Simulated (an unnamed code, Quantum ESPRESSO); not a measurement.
# W (Im-3m): electron–phonon coupling with Quantum ESPRESSO, part 2 of 5

Each step names its level of theory.

So far. Step 2 (Relaxation): The largest force is now zero by symmetry and the largest stress component 0.0099 GPa. Step 3 (Second program, ground state): With these potentials, mesh and smearing the cell is at -2.1 GPa, so it is not at its own rest, or the cutoff leaves a Pulay stress. The relaxed cell has a = 3.185 Å (conventional setting).

## (4) Second program, linear response: Fermi–Dirac smearing of 0.1 eV

Level of this step: DFT PBE, scalar-relativistic, plane waves, GBRV ultrasoft pseudopotentials (Quantum ESPRESSO).

ph.x gives each mode's frequency and linewidth; λ of a mode follows from Gaussian double-delta sums over the k mesh, here at four widths.

Contents of ph.in:

```
phonons and couplings
&INPUTPH
  prefix          = 'x'
  outdir          = './tmp'
  tr2_ph          = 1.0d-15
  fildyn          = 'x.dyn'
  fildvscf        = 'dvscf'
  ldisp           = .true.
  nq1             = 3
  nq2             = 3
  nq3             = 3
  electron_phonon = 'simple'
  el_ph_ngauss    = 0
  el_ph_sigma     = 0.00734986
  el_ph_nsigma    = 4
  alpha_mix(1)    = 0.5
  amass(1)        = 183.84
/
```

Command:

```
OMP_NUM_THREADS=1 mpirun -n 4 ph.x -nk 4 -in ph.in > ph.x.log
```

What it wrote:

```text
[banner, memory and clock lines left out]
Program PHONON v.7.5

     ./tmp/x.save/

     IMPORTANT: XC functional enforced from input :
     Exchange-correlation= PBE
                           (   1   4   3   4   0   0   0)
     Any further DFT definition will be discarded
     Please, verify this is what you really want

     G-vector sticks info

     negative rho (up, down):  6.811E-02 0.000E+00
     Reading collected, re-writing distributed wavefunctions in ./tmp/

     Dynamical matrices for ( 3, 3, 3)  uniform grid of q-points
     (   4 q-points):
       N         xq(1)         xq(2)         xq(3)
       1   0.000000000   0.000000000   0.000000000
       2   0.288675135   0.288675135   0.000000000
       3   0.577350269   0.288675135   0.288675135
       4  -0.000000000  -0.000000000   0.577350269

     Number and degeneracy of irreps per q-point
       N         xq(1)         xq(2)         xq(3)   N irreps
       1   0.000000000   0.000000000   0.000000000       1
        3
       2   0.288675135   0.288675135   0.000000000       3
     No degeneracy
       3   0.577350269   0.288675135   0.288675135       2
        1   2
       4  -0.000000000  -0.000000000   0.577350269       2
        1   2

     Saving dvscf to file. Distribute only q points, not irreducible representations.

     Calculation of q =    0.0000000   0.0000000   0.0000000

     phonons and couplings

     bravais-lattice index     =            0
     lattice parameter (alat)  =       5.2130  a.u.
     unit-cell volume          =     109.0512 (a.u.)^3
     number of atoms/cell      =            1
     number of atomic types    =            1
     kinetic-energy cut-off    =      45.0000  Ry
     charge density cut-off    =     360.0000  Ry
     convergence threshold     =      1.0E-15
     beta                      =       0.5000
     number of iterations used =            4
     Exchange-correlation= PBE
                           (   1   4   3   4   0   0   0)

     celldm(1)=    5.21296  celldm(2)=    0.00000  celldm(3)=    0.00000
     celldm(4)=    0.00000  celldm(5)=    0.00000  celldm(6)=    0.00000

     crystal axes: (cart. coord. in units of alat)
               a(1) = ( -0.5774  0.5774  0.5774 )
               a(2) = (  0.5774 -0.5774  0.5774 )
               a(3) = (  0.5774  0.5774 -0.5774 )

     reciprocal axes: (cart. coord. in units 2 pi/alat)
               b(1) = (  0.0000  0.8660  0.8660 )
               b(2) = (  0.8660  0.0000  0.8660 )
               b(3) = (  0.8660  0.8660  0.0000 )

     Atoms inside the unit cell:

     Cartesian axes

     site n.  atom      mass           positions (alat units)
        1  W     183.8400   tau(    1) = (    0.00000    0.00000    0.00000  )

     Computing dynamical matrix for
                    q = (   0.0000000   0.0000000   0.0000000 )

     49 Sym.Ops. (with q -> -q+G )

     G cutoff =  247.8055  (  12623 G-vectors)     FFT grid: ( 32, 32, 32)
     G cutoff =  123.9028  (   4417 G-vectors)  smooth grid: ( 24, 24, 24)

     number of k points=    72  Fermi-Dirac smearing, width (Ry)=  0.0073

     PseudoPot. # 1 for W  read from file:
     ./pseudo/W.upf
     Pseudo is Ultrasoft + core correction, Zval = 14.0
     Using radial grid of  923 points,  8 beta functions with:
                l(1) =   0
                l(2) =   0
                l(3) =   0
                l(4) =   1
                l(5) =   1
                l(6) =   2
                l(7) =   2
                l(8) =   3
     Q(r) pseudized with  6 coefficients,  rinner =    1.350   1.350   1.350
                                                       1.350   1.350   1.350
                                                       1.350

     Mode symmetry, O_h (m-3m)  point group:

     Atomic displacements:
     There are    1 irreducible representations

     Representation     1      3 modes -  To be done

     Alpha used in Ewald sum =   2.8000

     negative rho (up, down):  6.811E-02 0.000E+00

     Representation #   1 modes #   1   2   3

     Self-consistent Calculation

     Pert. #  1: Fermi energy shift (Ry) =    -6.7316E-28     2.6331E-36
     Pert. #  2: Fermi energy shift (Ry) =     6.6475E-28     5.6424E-36
     Pert. #  3: Fermi energy shift (Ry) =     1.7834E-27     3.8870E-36

      thresh= 1.000E-02 alpha_mix =  0.500 |ddv_scf|^2 =  2.622E-06

     Pert. #  1: Fermi energy shift (Ry) =     6.8999E-28    -1.7143E-39
     Pert. #  2: Fermi energy shift (Ry) =    -2.1878E-28     1.3469E-38
     Pert. #  3: Fermi energy shift (Ry) =     3.7190E-27     2.4643E-38

      thresh= 1.619E-04 alpha_mix =  0.500 |ddv_scf|^2 =  1.531E-07

     Pert. #  1: Fermi energy shift (Ry) =    -1.3463E-27     4.8979E-40
     Pert. #  2: Fermi energy shift (Ry) =     2.4234E-27    -2.4489E-40
     Pert. #  3: Fermi energy shift (Ry) =     3.1134E-28    -8.1427E-39

      thresh= 3.913E-05 alpha_mix =  0.500 |ddv_scf|^2 =  3.558E-09

     Pert. #  1: Fermi energy shift (Ry) =    -8.6165E-27     1.6837E-40
     Pert. #  2: Fermi energy shift (Ry) =    -2.0464E-26    -2.2959E-40
     Pert. #  3: Fermi energy shift (Ry) =    -8.1453E-27     1.3775E-40

      thresh= 5.965E-06 alpha_mix =  0.500 |ddv_scf|^2 =  1.612E-11

     Pert. #  1: Fermi energy shift (Ry) =    -1.5146E-28    -1.0523E-41
     Pert. #  2: Fermi energy shift (Ry) =     1.1780E-27    -1.5306E-41
     Pert. #  3: Fermi energy shift (Ry) =    -5.1539E-28     1.1121E-41

      thresh= 4.015E-07 alpha_mix =  0.500 |ddv_scf|^2 =  4.490E-13

     Pert. #  1: Fermi energy shift (Ry) =    -5.3853E-28     2.8699E-42
     Pert. #  2: Fermi energy shift (Ry) =     9.0877E-28    -3.1568E-41
     Pert. #  3: Fermi energy shift (Ry) =     3.8391E-28     1.8176E-41

      thresh= 6.700E-08 alpha_mix =  0.500 |ddv_scf|^2 =  4.995E-15

     Pert. #  1: Fermi energy shift (Ry) =     3.3658E-28     2.0089E-41
     Pert. #  2: Fermi energy shift (Ry) =    -1.7166E-27     4.3048E-41
     Pert. #  3: Fermi energy shift (Ry) =    -4.3650E-29     2.9655E-41

      thresh= 7.068E-09 alpha_mix =  0.500 |ddv_scf|^2 =  1.502E-17

     End of self-consistent calculation

     Convergence has been achieved

     Number of q in the star =    1
     List of q in the star:
          1   0.000000000   0.000000000   0.000000000

     Diagonalizing the dynamical matrix

     q = (    0.000000000   0.000000000   0.000000000 )

 **************************************************************************
     freq (    1) =       0.041819 [THz] =       1.394922 [cm-1]
     freq (    2) =       0.041819 [THz] =       1.394922 [cm-1]
     freq (    3) =       0.041819 [THz] =       1.394922 [cm-1]
[...]
number of atoms/cell      =            1
     number of atomic types    =            1
     number of electrons       =        14.00
     number of Kohn-Sham states=           14
     kinetic-energy cutoff     =      45.0000  Ry
     charge density cutoff     =     360.0000  Ry
     Exchange-correlation= PBE
                           (   1   4   3   4   0   0   0)

     celldm(1)=   5.212957  celldm(2)=   0.000000  celldm(3)=   0.000000
     celldm(4)=   0.000000  celldm(5)=   0.000000  celldm(6)=   0.000000

     crystal axes: (cart. coord. in units of alat)
               a(1) = (  -0.577350   0.577350   0.577350 )
               a(2) = (   0.577350  -0.577350   0.577350 )
               a(3) = (   0.577350   0.577350  -0.577350 )

     reciprocal axes: (cart. coord. in units 2 pi/alat)
               b(1) = (  0.000000  0.866025  0.866025 )
               b(2) = (  0.866025  0.000000  0.866025 )
               b(3) = (  0.866025  0.866025  0.000000 )

     PseudoPot. # 1 for W  read from file:
     ./pseudo/W.upf
     Pseudo is Ultrasoft + core correction, Zval = 14.0
     Using radial grid of  923 points,  8 beta functions with:
[...]
Q(r) pseudized with  6 coefficients,  rinner =    1.350   1.350   1.350
                                                       1.350   1.350   1.350
                                                       1.350

     atomic species   valence    mass     pseudopotential
     W                14.00   183.84000     W ( 1.00)

     48 Sym. Ops., with inversion, found

   Cartesian axes

     site n.     atom                  positions (alat units)
         1        W      tau(   1) = (   0.0000000   0.0000000   0.0000000  )

     number of k points=   588  Fermi-Dirac smearing, width (Ry)=  0.0073

     Number of k-points >= 100: set verbosity='high' to print them.

     Dense  grid:    12623 G-vectors     FFT dimensions: (  32,  32,  32)

     Smooth grid:     4417 G-vectors     FFT dimensions: (  24,  24,  24)

     The potential is recalculated from file :
     ./tmp/_ph0/x.q_4/x.save/charge-density

     negative rho (up, down):  6.811E-02 0.000E+00
     Starting wfcs are   13 atomic +    1 random wfcs

     Band Structure Calculation
     Davidson diagonalization with overlap

     ethr =  7.14E-11,  avg # of iterations = 12.9

     End of band structure calculation

     Number of k-points >= 100: set verbosity='high' to print the bands.

     the Fermi energy is    22.1030 ev

     Writing config to output data dir ./tmp/_ph0/x.q_4/x.save/ :
     XML data file

     phonons and couplings

     bravais-lattice index     =            0
     lattice parameter (alat)  =       5.2130  a.u.
     unit-cell volume          =     109.0512 (a.u.)^3
     number of atoms/cell      =            1
     number of atomic types    =            1
     kinetic-energy cut-off    =      45.0000  Ry
     charge density cut-off    =     360.0000  Ry
     convergence threshold     =      1.0E-15
     beta                      =       0.5000
     number of iterations used =            4
     Exchange-correlation= PBE
                           (   1   4   3   4   0   0   0)

     celldm(1)=    5.21296  celldm(2)=    0.00000  celldm(3)=    0.00000
     celldm(4)=    0.00000  celldm(5)=    0.00000  celldm(6)=    0.00000

     crystal axes: (cart. coord. in units of alat)
               a(1) = ( -0.5774  0.5774  0.5774 )
               a(2) = (  0.5774 -0.5774  0.5774 )
               a(3) = (  0.5774  0.5774 -0.5774 )

     reciprocal axes: (cart. coord. in units 2 pi/alat)
               b(1) = (  0.0000  0.8660  0.8660 )
               b(2) = (  0.8660  0.0000  0.8660 )
               b(3) = (  0.8660  0.8660  0.0000 )

     Atoms inside the unit cell:

     Cartesian axes

     site n.  atom      mass           positions (alat units)
        1  W     183.8400   tau(    1) = (    0.00000    0.00000    0.00000  )

     Computing dynamical matrix for
                    q = (  -0.0000000  -0.0000000   0.5773503 )

      8 Sym.Ops. (no q -> -q+G )

     G cutoff =  247.8055  (  12623 G-vectors)     FFT grid: ( 32, 32, 32)
     G cutoff =  123.9028  (   4417 G-vectors)  smooth grid: ( 24, 24, 24)

     number of k points=   588  Fermi-Dirac smearing, width (Ry)=  0.0073

     PseudoPot. # 1 for W  read from file:
     ./pseudo/W.upf
     Pseudo is Ultrasoft + core correction, Zval = 14.0
     Using radial grid of  923 points,  8 beta functions with:
                l(1) =   0
                l(2) =   0
                l(3) =   0
                l(4) =   1
                l(5) =   1
                l(6) =   2
                l(7) =   2
                l(8) =   3
     Q(r) pseudized with  6 coefficients,  rinner =    1.350   1.350   1.350
                                                       1.350   1.350   1.350
                                                       1.350

     Mode symmetry, C_4v (4mm)  point group:

     Atomic displacements:
     There are    2 irreducible representations

     Representation     1      1 modes -  To be done

     Representation     2      2 modes -  To be done

     Alpha used in Ewald sum =   2.8000

     negative rho (up, down):  6.811E-02 0.000E+00

     Representation #   1 mode #   1

     Self-consistent Calculation

[...]
End of self-consistent calculation

     Convergence has been achieved

     Representation #   2 modes #   2   3

     Self-consistent Calculation

      thresh= 1.000E-02 alpha_mix =  0.500 |ddv_scf|^2 =  2.822E-05

      thresh= 5.312E-04 alpha_mix =  0.500 |ddv_scf|^2 =  1.595E-07

      thresh= 3.994E-05 alpha_mix =  0.500 |ddv_scf|^2 =  2.078E-08

      thresh= 1.441E-05 alpha_mix =  0.500 |ddv_scf|^2 =  2.168E-10

      thresh= 1.472E-06 alpha_mix =  0.500 |ddv_scf|^2 =  3.067E-12

      thresh= 1.751E-07 alpha_mix =  0.500 |ddv_scf|^2 =  1.008E-13

      thresh= 3.175E-08 alpha_mix =  0.500 |ddv_scf|^2 =  9.652E-15

      thresh= 9.824E-09 alpha_mix =  0.500 |ddv_scf|^2 =  8.407E-17

     End of self-consistent calculation

     Convergence has been achieved

     Number of q in the star =    6
     List of q in the star:
          1   0.000000000   0.000000000   0.577350269
          2   0.577350269   0.000000000   0.000000000
          3  -0.577350269  -0.000000000  -0.000000000
          4  -0.000000000   0.577350269  -0.000000000
          5   0.000000000  -0.577350269   0.000000000
          6  -0.000000000  -0.000000000  -0.577350269

     Diagonalizing the dynamical matrix

     q = (   -0.000000000  -0.000000000   0.577350269 )

 **************************************************************************
     freq (    1) =       4.411824 [THz] =     147.162606 [cm-1]
     freq (    2) =       4.411824 [THz] =     147.162606 [cm-1]
     freq (    3) =       6.312376 [THz] =     210.558194 [cm-1]
 **************************************************************************

     Mode symmetry, C_4v (4mm)  point group:

     freq (   1-   2) =        147.2  [cm-1]   --> E    G_5 D_5
     freq (   3-   3) =        210.6  [cm-1]   --> A_1  G_1 D_1

     Gaussian Broadening:   0.007 Ry, ngauss=   0
     DOS =  3.876395 states/spin/Ry/Unit Cell at Ef= 22.083556 eV
     double delta at Ef = 84.473118
[...]
Gaussian Broadening:   0.015 Ry, ngauss=   0
     DOS =  3.340945 states/spin/Ry/Unit Cell at Ef= 22.100042 eV
     double delta at Ef = 41.583006
[...]
lambda(    2)=  0.5691   gamma=   35.34 GHz
     lambda(    3)=  0.2478   gamma=   31.51 GHz

     Gaussian Broadening:   0.022 Ry, ngauss=   0
     DOS =  3.235424 states/spin/Ry/Unit Cell at Ef= 22.108457 eV
     double delta at Ef = 30.880691
     lambda(    1)=  0.4340   gamma=   26.10 GHz
     lambda(    2)=  0.4340   gamma=   26.10 GHz
     lambda(    3)=  0.1838   gamma=   22.63 GHz

     Gaussian Broadening:   0.029 Ry, ngauss=   0
     DOS =  3.229548 states/spin/Ry/Unit Cell at Ef= 22.113058 eV
     double delta at Ef = 28.551077
     lambda(    1)=  0.3955   gamma=   23.74 GHz
     lambda(    2)=  0.3955   gamma=   23.74 GHz
     lambda(    3)=  0.1716   gamma=   21.09 GHz
```

Numbers from this step:

| Property | Result |
| --- | --- |
| highest frequency, solved or plainly interpolated | 210.6 cm⁻¹ |
| omega log against width | 20.29, 20.23, 19.89, 19.63 meV, at widths 0.1 to 0.4 eV |

As ph.x prints them, no sum rule imposed; at the zone centre the sum is no linewidth. Double-delta sums:

| q1 | q2 | q3 | star | mode | omega (meV) | lambda_q, sigma 0.1 eV | lambda_q, sigma 0.2 eV | lambda_q, sigma 0.3 eV | lambda_q, sigma 0.4 eV | half width at sigma 0.2 (meV) |
| --- | --- | --- | --- | --- | --- | --- | --- | --- | --- | --- |
| 0 | 0 | 0 | 1 | 1 | 0.1729 | 0 | 0 | 0 | 0 | 0 |
| 0 | 0 | 0 | 1 | 2 | 0.1729 | 0 | 0 | 0 | 0 | 0 |
| 0 | 0 | 0 | 1 | 3 | 0.1729 | 0 | 0 | 0 | 0 | 0 |
| 0 | 0 | 0.3333 | 12 | 1 | 15.22 | 0.0253 | 0.0317 | 0.0423 | 0.0523 | 0.005666 |
| 0 | 0 | 0.3333 | 12 | 2 | 15.26 | 0.0049 | 0.0226 | 0.0429 | 0.0585 | 0.004053 |
| 0 | 0 | 0.3333 | 12 | 3 | 23.43 | 0.4581 | 0.2745 | 0.1787 | 0.1358 | 0.1162 |
| 0 | 0.3333 | 0.3333 | 8 | 1 | 20.13 | 0 | 0.003 | 0.0149 | 0.0318 | 9.10e-4 |
| 0 | 0.3333 | 0.3333 | 8 | 2 | 23.23 | 0 | 0.0119 | 0.0275 | 0.0362 | 0.004963 |
| 0 | 0.3333 | 0.3333 | 8 | 3 | 23.23 | 0 | 0.0119 | 0.0275 | 0.0362 | 0.004963 |
| 0.3333 | 0.3333 | -0.3333 | 6 | 1 | 18.25 | 1.04 | 0.5691 | 0.434 | 0.3955 | 0.1462 |
| 0.3333 | 0.3333 | -0.3333 | 6 | 2 | 18.25 | 1.04 | 0.5691 | 0.434 | 0.3955 | 0.1462 |
| 0.3333 | 0.3333 | -0.3333 | 6 | 3 | 26.11 | 0.4194 | 0.2478 | 0.1838 | 0.1716 | 0.1303 |

Mean over the q mesh without its centre; few wavevectors enter, so none of the widths can be taken as converged. Table of coupling constant λ, lambda by Gaussian width:

| Gaussian width (eV) | coupling constant λ, lambda |
| --- | --- |
| 0.100 | 0.802 |
| 0.200 | 0.480 |
| 0.300 | 0.386 |
| 0.400 | 0.368 |

λ runs from 0.802 at 0.1 eV to 0.368 at 0.4 eV.

(Continued in part 3 of 5.)

[Logs are printed without paths, hosts, clocks, repeated set-up lines and the standing remarks that a program may print on its own settings, such as how far it seeks lower states.]

[Hosts, paths, dates, database ids (printed as entryN), source tags and the programs' standing remarks are cut or masked in the printed files.]
